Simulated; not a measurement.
**The stack of 2H-WSe2 under 2H-WSSe, shifted by two thirds of the diagonal under a gate**

Wanted: Fermi level and gate voltage of the stack of 2H-WSe2 under 2H-WSSe, shifted by two thirds of the diagonal as it is charged.

Program: an electronic-structure code. Level of theory: plane-wave DFT, LDA, built-in PAW. Results are calculated unless marked as measured.

## (1) Set-up

The cell holds 6 atoms: 3 Se, 2 W and 1 S. Cell: a = 3.285 Å, b = 3.285 Å, c = 51.845 Å, α = 90.0°, β = 90.0°, γ = 120.0°. Regions: layer 1: 2H-WSe2, 3 atoms (2 Se and 1 W); layer 2: 2H-WSSe, 3 atoms (1 Se, 1 W and 1 S). Vacuum lies along c.

## (2) Relaxing the slab

The starting cell is a guess, so the in-plane lattice and the atoms are relaxed first, with the slab cut off from its images along the normal.

The input, input.yaml:

```yaml
crystal:
  lattice:
    - [3.285, 0.0, 0.0]
    - [-1.6425, 2.8448934514, 0.0]
    - [0.0, 0.0, 51.8451607451]
  atoms:
    - { symbol: Se, position: [0.3333333333, 0.6666666667, 0.3992658081] }
    - { symbol: W, position: [0.0, 0.0, 0.4353381038] }
    - { symbol: Se, position: [0.3333333333, 0.6666666667, 0.4714103994] }
    - { symbol: Se, position: [0.0, 0.0, 0.5312038296] }
    - { symbol: W, position: [0.6666666667, 0.3333333333, 0.5680581841] }
    - { symbol: S, position: [0.0, 0.0, 0.6007341919] }
  periodic: [true, true, false]
kpoints:
  mp_grid: { grid: [12, 12, 1] }
hamiltonian:
  xc: lda
scf:
  occupations: { method: fermi_dirac, width: 0.05 }
  convergence: { dr2_threshold: 1.0e-09 }
relax:
  f_tol: 0.004
  max_steps: 90
  cell: {}
output:
  write_potential: true
  write_density: true
  volumetric_format: npy
```

Command:

```
dft run input.yaml --threads 4 --pin off --max-ram 12288MiB --backend cpu --events-out ev --progress --plain --runs-dir out
```

Numbers of over 12 decimals in the logs are rounded to 6 here.

Log:

```text
Warning: relax.cell: scf.convergence.dr2_threshold = 1e-9 eV is looser than the 1.43539090989e-10 eV advised for a relaxation that steers and ends on the stress (1e-10 eV for each atom of the cell: 6, times the square of relax.cell.stress_2d_tol = 0.05 N/m over 20.4 Å (the atoms' height at the walk's start and 5 Å past either face), 2.446e-2 GPa, over a crystal's default 0.05). What an SCF threshold leaves in a stress goes as its square root, and in the free energy as the threshold itself, and one threshold admits the most on a small cell: [figures from the program's tests cut] Set scf.convergence.dr2_threshold to 1.43539090989e-10 eV or tighter. [rest of the remark cut]
Engine: dft, aarch64-unknown-linux-gnu
Pseudopotentials: kind: paw
Pseudopotential: Se, paw, valence charge 16, recommended cutoff 420 eV (normal), Se.paw
Pseudopotential: W, paw, valence charge 14, recommended cutoff 420 eV (normal), W.paw
Pseudopotential: S, paw, valence charge 6, recommended cutoff 420 eV (normal), S.paw
Functional definition: SPW92
  exchange = slater_x
  correlation = pw_c
Crystal: 6 atoms, lattice volume = 484.518 Å³
Basis set: ecut = 420 eV, 9641 PW (Γ)
Bands: 50, of which v1, the nominal top of the filled ones, is band 41 counted from 1 (40 counted from 0)
Symmetry: 6 space group operations
Space group: P3m1 (ITA 156), of the structure as read, at distance tolerance 7.9e-5 Å
k-points: 19 of 144 (time reversal used)
Non-local potential: Se, projectors of the file, l = 0: 2, l = 1: 2, l = 2: 3, l = 3: 1
Non-local potential: W, projectors of the file, l = 0: 3, l = 1: 2, l = 2: 2, l = 3: 1
Non-local potential: S, projectors of the file, l = 0: 2, l = 1: 2, l = 2: 2
PAW form: soft (Blöchl's): semilocal exchange-correlation on the pseudo side does not see the compensation charge
PAW frozen core: Se, regenerated for the run's functional, and the local potential with it (the file was generated under x = pbe(κ = 0.804, μ = 0.219515), c = pbe(β = 0.066725))
PAW frozen core: W, regenerated for the run's functional, and the local potential with it (the file was generated under x = pbe(κ = 0.804, μ = 0.219515), c = pbe(β = 0.066725))
PAW frozen core: S, regenerated for the run's functional, and the local potential with it (the file was generated under x = pbe(κ = 0.804, μ = 0.219515), c = pbe(β = 0.066725))
PAW one-centre angular grid: Se, 590 points (default); XC on 64 Gauss nodes
PAW one-centre angular grid: W, 590 points (default); XC on 64 Gauss nodes
PAW one-centre angular grid: S, 110 points (default); XC on 64 Gauss nodes
Initial density: superposition of atomic densities (neutral atoms: chi_scale 0, normalization atom), corrected by the library's trained network
Initial wavefunctions: pseudopotential atomic-orbital guess
Functional: x = slater, c = lda
SCF iter   1: F=—  HF=-37281.385891 eV  |F-HF|=—  |Δ(HF+E_count)|=         —  Δρ=3.88e-3  dr2=1.91e-1  ethr=1.77e-3  ⟨swp⟩=15.0  Hψ=5445  notcnv=0
preconditioner: auto → Resta (q_TF=auto, 2.029 Å⁻¹)  ε∞=2.7  [insulator: Δε(μ)=0.914 eV  Ē_g=7.829 eV  σ=0.050 eV  W_gap=1.00  n_scr=32 (ndim 8)  ℏωp=10.1 eV  f_vac=0.729  D(μ)=0.00/eV (n_scr^D=0)  ε∞_Penn≈2.7  vacuum switching on, ρ_ref=4.4e-3 e/Å³]
SCF iter   2: F=—  HF=-37281.406903 eV  |F-HF|=—  |Δ(HF+E_count)|=   2.10e-2  Δρ=3.35e-3  dr2=4.41e-1  ethr=2.33e-4  ⟨swp⟩=4.0  Hψ=1906  notcnv=0  defer=23  recentre
SCF iter   3: F=—  HF=-37281.373987 eV  |F-HF|=—  |Δ(HF+E_count)|=   3.29e-2  Δρ=2.22e-3  dr2=3.73e-2  ethr=2.33e-4  ⟨swp⟩=3.4  Hψ=1449  notcnv=0  defer=23
SCF iter   4: F=—  HF=-37281.373829 eV  |F-HF|=—  |Δ(HF+E_count)|=   1.58e-4  Δρ=1.12e-3  dr2=1.46e-2  ethr=4.54e-5  ⟨swp⟩=2.1  Hψ=1447  notcnv=0  defer=23
SCF iter   5: F=—  HF=-37281.373259 eV  |F-HF|=—  |Δ(HF+E_count)|=   5.70e-4  Δρ=2.32e-4  dr2=4.44e-4  ethr=1.78e-5  ⟨swp⟩=2.4  Hψ=1171  notcnv=0  defer=23
SCF iter   6: F=—  HF=-37281.373285 eV  |F-HF|=—  |Δ(HF+E_count)|=   2.58e-5  Δρ=1.18e-4  dr2=2.25e-4  ethr=5.41e-7  ⟨swp⟩=3.5  Hψ=2142  notcnv=0  defer=23
SCF iter   7: F=—  HF=-37281.373292 eV  |F-HF|=—  |Δ(HF+E_count)|=   6.90e-6  Δρ=9.58e-5  dr2=3.94e-4  ethr=2.75e-7  ⟨swp⟩=3.3  Hψ=1587  notcnv=0  defer=23
SCF iter   8: F=—  HF=-37281.373274 eV  |F-HF|=—  |Δ(HF+E_count)|=   1.74e-5  Δρ=4.12e-5  dr2=5.08e-5  ethr=2.75e-7  ⟨swp⟩=2.1  Hψ=1158  notcnv=0  defer=23
SCF iter   9: F=—  HF=-37281.373271 eV  |F-HF|=—  |Δ(HF+E_count)|=   3.19e-6  Δρ=2.03e-5  dr2=6.51e-6  ethr=6.20e-8  ⟨swp⟩=2.3  Hψ=1274  notcnv=0  defer=23
SCF iter  10: F=—  HF=-37281.373150 eV  |F-HF|=—  |Δ(HF+E_count)|=   1.22e-4  Δρ=1.81e-5  dr2=6.77e-6  ethr=7.94e-9  ⟨swp⟩=3.0  Hψ=1799  notcnv=0  defer=23
SCF iter  11: F=—  HF=-37281.373149 eV  |F-HF|=—  |Δ(HF+E_count)|=   6.80e-7  Δρ=3.86e-6  dr2=1.13e-7  ethr=7.94e-9  ⟨swp⟩=2.8  Hψ=1194  notcnv=0  defer=23
SCF iter  12: F=—  HF=-37281.373149 eV  |F-HF|=—  |Δ(HF+E_count)|=   8.01e-8  Δρ=2.53e-6  dr2=3.32e-7  ethr=1.37e-10  ⟨swp⟩=3.9  Hψ=2019  notcnv=0  defer=23
SCF iter  13: F=—  HF=-37281.373149 eV  |F-HF|=—  |Δ(HF+E_count)|=   9.72e-9  Δρ=1.88e-6  dr2=1.10e-7  ethr=1.37e-10  ⟨swp⟩=3.2  Hψ=1523  notcnv=0  defer=23
SCF iter  14: F=—  HF=-37281.373149 eV  |F-HF|=—  |Δ(HF+E_count)|=   7.76e-9  Δρ=7.91e-7  dr2=2.06e-8  ethr=1.34e-10  ⟨swp⟩=2.7  Hψ=1268  notcnv=0  defer=23
SCF iter  15: F=—  HF=-37281.373149 eV  |F-HF|=—  |Δ(HF+E_count)|=  6.33e-10  Δρ=3.47e-7  dr2=1.30e-9  ethr=2.52e-11  ⟨swp⟩=3.0  Hψ=1404  notcnv=0  defer=23
SCF iter  16: F=-37281.373149 eV  HF=-37281.373149 eV  |F-HF|=1.67e-10  |Δ(HF+E_count)|=  6.91e-10  Δρ=1.01e-7  dr2=9.44e-11  ethr=1.22e-12  ⟨swp⟩=12.5  Hψ=6623  notcnv=0
SCF 1 converged in 16 iterations: F = -37281.373149 eV  dr2 = 9.44e-11
  greatest PAW one-centre occupation: 1.000 electrons in one spin orbital (limit 2), on the W atom at site 4 (counted from 0), in its partial waves of l = 0
relax step   1: F+E_penalty+E_count = -37281.37314903 eV  Δ(F+E_penalty+E_count) = +0.000e0 eV  max|allowed force component| = 3.148e0 eV/Å  Δτ_max = 0.0000 Å  P = -18.160 N/m  Ω = 484.518 Å³  fix = [c, alpha, beta]  reactions: c -0.000 N/m  (16 SCF iters, accepted)
Crystal: 6 atoms, lattice volume = 475.113 Å³
Basis set: ecut = 420 eV, 9437 PW (Γ)
Initial density: handed on by an earlier stage of this run
Initial wavefunctions: those handed on with the density
iter 1 solved again at ethr=7.08e-4 eV; its pass at ethr=3.10e-3 eV (dr2=5.80e-1 eV) is discarded
SCF iter   1: F=—  HF=-37282.984130 eV  |F-HF|=—  |Δ(HF+E_count)|=         —  Δρ=7.57e-3  dr2=5.87e-1  ethr=7.08e-4  ⟨swp⟩=2.1  Hψ=6517  notcnv=0
[...]
SCF iter  10: F=—  HF=-37282.939534 eV  |F-HF|=—  |Δ(HF+E_count)|=   1.27e-4  Δρ=5.57e-6  dr2=3.62e-7  ethr=3.57e-9  ⟨swp⟩=2.5  Hψ=1351  notcnv=0  defer=31
SCF iter  11: F=—  HF=-37282.939534 eV  |F-HF|=—  |Δ(HF+E_count)|=   9.23e-8  Δρ=1.56e-6  dr2=6.42e-8  ethr=4.42e-10  ⟨swp⟩=3.4  Hψ=1917  notcnv=0  defer=31
SCF iter  12: F=—  HF=-37282.939534 eV  |F-HF|=—  |Δ(HF+E_count)|=   8.99e-9  Δρ=7.75e-7  dr2=1.41e-8  ethr=7.83e-11  ⟨swp⟩=3.1  Hψ=1491  notcnv=0  defer=31
SCF iter  13: F=-37282.939534 eV  HF=-37282.939534 eV  |F-HF|=1.18e-9  |Δ(HF+E_count)|=  1.53e-10  Δρ=2.02e-7  dr2=7.17e-10  ethr=1.22e-12  ⟨swp⟩=13.0  Hψ=8560  notcnv=0
SCF 3 converged in 13 iterations: F = -37282.939534 eV  dr2 = 7.17e-10
relax step   3: F+E_penalty+E_count = -37282.93953410 eV  Δ(F+E_penalty+E_count) = -6.198e-2 eV  max|allowed force component| = 2.145e-1 eV/Å  Δτ_max = 0.1941 Å  P = +3.460 N/m  Ω = 457.721 Å³  energy of the carried Pulay correction = +1.261e-3 eV  fix = [c, alpha, beta]  reactions: c +0.000 N/m  (13 SCF iters, accepted)
[...]
relax step   4: F+E_penalty+E_count = -37282.95392135 eV  Δ(F+E_penalty+E_count) = -1.439e-2 eV  max|allowed force component| = 4.030e-2 eV/Å  Δτ_max = 0.0461 Å  P = -0.224 N/m  Ω = 466.010 Å³  energy of the carried Pulay correction = +8.633e-4 eV  fix = [c, alpha, beta]  reactions: c -0.000 N/m  (12 SCF iters, accepted)
[...]
relax step   5: F+E_penalty+E_count = -37282.95428033 eV  Δ(F+E_penalty+E_count) = -3.590e-4 eV  max|allowed force component| = 1.232e-2 eV/Å  Δτ_max = 0.0161 Å  P = -0.159 N/m  Ω = 465.544 Å³  energy of the carried Pulay correction = +8.855e-4 eV  fix = [c, alpha, beta]  reactions: c -0.000 N/m  (11 SCF iters, accepted)
[...]
relax step   6: F+E_penalty+E_count = -37282.95433706 eV  Δ(F+E_penalty+E_count) = -5.673e-5 eV  max|allowed force component| = 5.425e-3 eV/Å  Δτ_max = 0.0051 Å  P = -0.013 N/m  Ω = 465.243 Å³  energy of the carried Pulay correction = +8.999e-4 eV  fix = [c, alpha, beta]  reactions: c -0.000 N/m  (10 SCF iters, accepted)
[...]
relax step   7: F+E_penalty+E_count = -37282.95434428 eV  Δ(F+E_penalty+E_count) = -7.218e-6 eV  max|allowed force component| = 2.041e-3 eV/Å  Δτ_max = 0.0014 Å  P = -0.001 N/m  Ω = 465.158 Å³  energy of the carried Pulay correction = +9.039e-4 eV  fix = [c, alpha, beta]  reactions: c -0.000 N/m  (7 SCF iters, accepted)
Initial wavefunctions: pseudopotential atomic-orbital guess (no wavefunctions were taken with the density)
iter 1 solved again at ethr=1.60e-7 eV; its pass at ethr=3.10e-3 eV (dr2=1.31e-4 eV) is discarded
SCF iter   1: F=—  HF=-37282.953466 eV  |F-HF|=—  |Δ(HF+E_count)|=         —  Δρ=2.64e-5  dr2=4.34e-7  ethr=1.60e-7  ⟨swp⟩=7.3  Hψ=10557  notcnv=0
SCF iter   2: F=—  HF=-37282.953338 eV  |F-HF|=—  |Δ(HF+E_count)|=   1.28e-4  Δρ=1.39e-5  dr2=1.54e-7  ethr=5.30e-10  ⟨swp⟩=4.5  Hψ=2580  notcnv=0
SCF iter   3: F=—  HF=-37282.953338 eV  |F-HF|=—  |Δ(HF+E_count)|=   3.58e-8  Δρ=4.39e-6  dr2=1.09e-7  ethr=1.87e-10  ⟨swp⟩=3.2  Hψ=1756  notcnv=0
SCF iter   4: F=—  HF=-37282.953338 eV  |F-HF|=—  |Δ(HF+E_count)|=   1.18e-9  Δρ=2.12e-6  dr2=9.54e-8  ethr=1.33e-10  ⟨swp⟩=3.1  Hψ=1469  notcnv=0
SCF iter   5: F=—  HF=-37282.953338 eV  |F-HF|=—  |Δ(HF+E_count)|=   6.26e-9  Δρ=1.02e-6  dr2=1.26e-8  ethr=1.16e-10  ⟨swp⟩=2.4  Hψ=1219  notcnv=0
SCF iter   6: F=-37282.953338 eV  HF=-37282.953338 eV  |F-HF|=1.53e-9  |Δ(HF+E_count)|=   1.35e-9  Δρ=3.40e-7  dr2=8.26e-10  ethr=1.22e-12  ⟨swp⟩=16.8  Hψ=8671  notcnv=0
SCF 8 converged in 6 iterations: F = -37282.953338 eV  dr2 = 8.26e-10
relax step   8: F+E_penalty+E_count = -37282.95333845 eV  Δ(F+E_penalty+E_count) = +1.006e-3 eV  max|allowed force component| = 1.924e-3 eV/Å  Δτ_max = 0.0000 Å  P = +0.003 N/m  Ω = 465.158 Å³  fix = [c, alpha, beta]  reactions: c +0.000 N/m  stress off target by 2.73e-3 N/m on what of the cell is left free  SCF on the basis re-selected at this cell (its energy is not comparable with the rows above)  (6 SCF iters)
basis re-selected at this cell: Δ(F+E_penalty+E_count) = +1.006e-3 eV, ΔP = +0.004 N/m vs the last step (what re-selecting the basis moved, of the pressure what is left beyond the Pulay correction that the steps carried, after the strain that the cell walked since its last selection, with what the two solves' SCF thresholds leave and, on support functions, any second-order correction that the steps lacked; it is no m [...]
WARN: The output density's exchange-correlation potential varies sharply where the density is thin. Do not read a vacuum level from v_tot or v_xc, or from such a field of the output density. On a cell that repeats whose density bears no net charge and no dipole along the vacuum's axis use v_es (v_loc + v_h of the components); under efield.dipole_correction with no amplitude use v_es + v_field, which holds any externa [...]
SCF converged after 6 iterations
Free energy (F): -37282.953338 eV
Harris-Foulkes:  -37282.953338 eV  (|F-HF|=1.53e-9)
Internal energy: -37282.953338 eV  (E = F + TS)
E sigma→0 (E₀):  -37282.953338 eV
Entropy (-TS):   -0.000000 eV (-0.000 meV/atom)
Fermi energy:    -4.870281 eV
--- Per-component energies (eV) ---
  E_band       = -2841.241098
  E_kinetic    = 1375.066641
  E_local      = -632089.068378  (includes V_loc(G=0)·N_el)
  E_nonlocal   = -1723.731276
  E_hartree    = 315044.932570
  E_xc         = -941.316656
  E_vxc        = -866.517134  (∫ρ·V_xc dr)
  E_paw        = -22669.818626  (= ΣΔE_a)
  E_vpaw       = 373.143516  (= ΣTr[D̂ρ^β])
  E_aug_tail   = -0.001958  (compensation charges beyond the density's cutoff)
  E_ewald      = 303713.612754
  E_core_change = 7.371590  (= ΣΔE_core)
  E_smearing   = -0.000000  (= −TS)
  E_closure    = 0.000000  (closes the sum)
  Σ components = -37282.953338   (vs F -37282.953338, Δ=0.00e0)
--- Forces (eV/Å), atoms counted from 1 ---
  atom   1  Se     0.00000000     0.00000000     0.00197078
  atom   2  W      0.00000000    -0.00000000    -0.00006076
  atom   3  Se     0.00000000     0.00000000    -0.00184276
  atom   4  Se     0.00000000     0.00000000     0.00115039
  atom   5  W      0.00000000    -0.00000000    -0.00114356
  atom   6  S      0.00000000     0.00000000     0.00020439
  max |Σ_I F_I| component: 2.78e-4 eV/Å
--- 2D stress c σ (N/m, compression-positive) ---
        0.002730      -0.000000       0.000000
        0.000000       0.002730      -0.000000
        0.000000      -0.000000       0.000000
  P = ½ c Tr σ = 0.0027 N/m
--- Band table (eV; the first three rows and the last of 19) ---
  k-point 0: bands = [... 37 lower, -6.7754, -6.7754, -6.1386, -5.4857, -2.6676, -2.6676, -2.4972, -2.4972, ... 5 higher]
  k-point 1: bands = [... 37 lower, -6.9681, -6.6845, -6.1222, -5.5908, -2.8634, -2.7878, -2.7546, -2.6919, ... 5 higher]
  k-point 2: bands = [... 37 lower, -7.2296, -6.7651, -6.2830, -5.9608, -3.6067, -3.2030, -2.8958, -2.8898, ... 5 higher]
  k-point 18: bands = [... 37 lower, -8.1911, -7.9321, -5.7062, -5.6884, -3.9615, -3.8224, -3.0355, -2.6610, ... 5 higher]
  the weakly bound empty levels are not read free of the cell's end (no_gap_told)
--- Relaxed structure (7 steps of the walk, 7 accepted, 1 SCFs on fresh bases) ---
  F+E_penalty+E_count = -37282.95333845 eV   max|allowed force component| = 1.924e-3 eV/Å   (the final SCF, on the basis selected at the relaxed cell)
  cell:  # Å, volume = 465.1583 Å³
    - [3.218704, 0, 0]
    - [-1.609352, 2.787479, 0]
    - [0, 0, 51.8451607451]
  atoms:
    - { symbol: Se, position: [0.333333, 0.666667, 0.406790] }
    - { symbol: W, position: [-3.522749985534875e-18, -1.8503717079240068e-17, 0.439110] }
    - { symbol: Se, position: [0.333333, 0.666667, 0.471497] }
    - { symbol: Se, position: [-1.1792043842466439e-17, -1.850371707924005e-17, 0.531437] }
    - { symbol: W, position: [0.666667, 0.333333, 0.563981] }
    - { symbol: S, position: [-2.994703392485458e-17, -1.8503717079240052e-17, 0.593196] }
```

Elapsed: 1.7 min, on 4 threads of Arm Neoverse V2, shared host; peak memory 1 GiB.

The steps of the relaxation:

```
step  energy less that of the first step (eV)  largest force component (eV/Å)  volume (Å³)
   1                                   0.0000                          3.1483       484.52
   2                                  -1.5044                          0.8730       475.11
   3                                  -1.5664                          0.2145       457.72
   4                                  -1.5808                          0.0403       466.01
   5                                  -1.5811                          0.0123       465.54
   6                                  -1.5812                          0.0054       465.24
   7                                  -1.5812                          0.0020       465.16
  8*                                  -1.5802                          0.0019       465.16
```

Relaxation steps marked * repeat the geometry before them on a plane-wave basis chosen anew for their cell, so energy and pressure can jump there.

The run keeps the 6 symmetry operations that it works with, so distortions that break them were not tested.

```
cell as run  before  after  change
      a (Å)   3.285  3.219  -2.0 %
      b (Å)   3.285  3.219  -2.0 %
```

The atoms that moved most (Å, along periodic axes as changes of fractional coordinates times the final cell, across vacuum about the mean position):

```
atom     dx     dy      dz  length
  S6  0.000  0.000  -0.391   0.391
 Se1  0.000  0.000   0.390   0.390
  W5  0.000  0.000  -0.211   0.211
  W2  0.000  0.000   0.196   0.196
 Se4  0.000  0.000   0.012   0.012
```

Final coordinates:

```cif
data_structure
_symmetry_space_group_name_H-M 'P 1'
_symmetry_Int_Tables_number 1
_cell_length_a 3.2187
_cell_length_b 3.2187
_cell_length_c 51.8452
_cell_angle_alpha 90.000
_cell_angle_beta 90.000
_cell_angle_gamma 120.000
_cell_volume 465.16
loop_
_atom_site_label
_atom_site_type_symbol
_atom_site_fract_x
_atom_site_fract_y
_atom_site_fract_z
_atom_site_occupancy
Se1 Se 0.33333 0.66667 0.40679 1
W2 W 0.00000 0.00000 0.43911 1
Se3 Se 0.33333 0.66667 0.47150 1
Se4 Se 0.00000 0.00000 0.53144 1
W5 W 0.66667 0.33333 0.56398 1
S6 S 0.00000 0.00000 0.59320 1
```

The lattice constant a goes from 3.285 to 3.219 Å.

(Part 1 of 3 ends here.)

[Logs are printed without paths, hosts, clocks, repeated set-up lines and the standing remarks that a program may print on its own settings, such as how far it seeks lower states.]

[Hosts, paths, dates, database ids (printed as entryN), source tags and the programs' standing remarks are cut or masked in the printed files.]

[Maps of the electrostatic potential energy from the program leave out the sawtooth potential of an applied field or a dipole correction, so their vacuum need not be flat; planar profiles and work functions include it.]
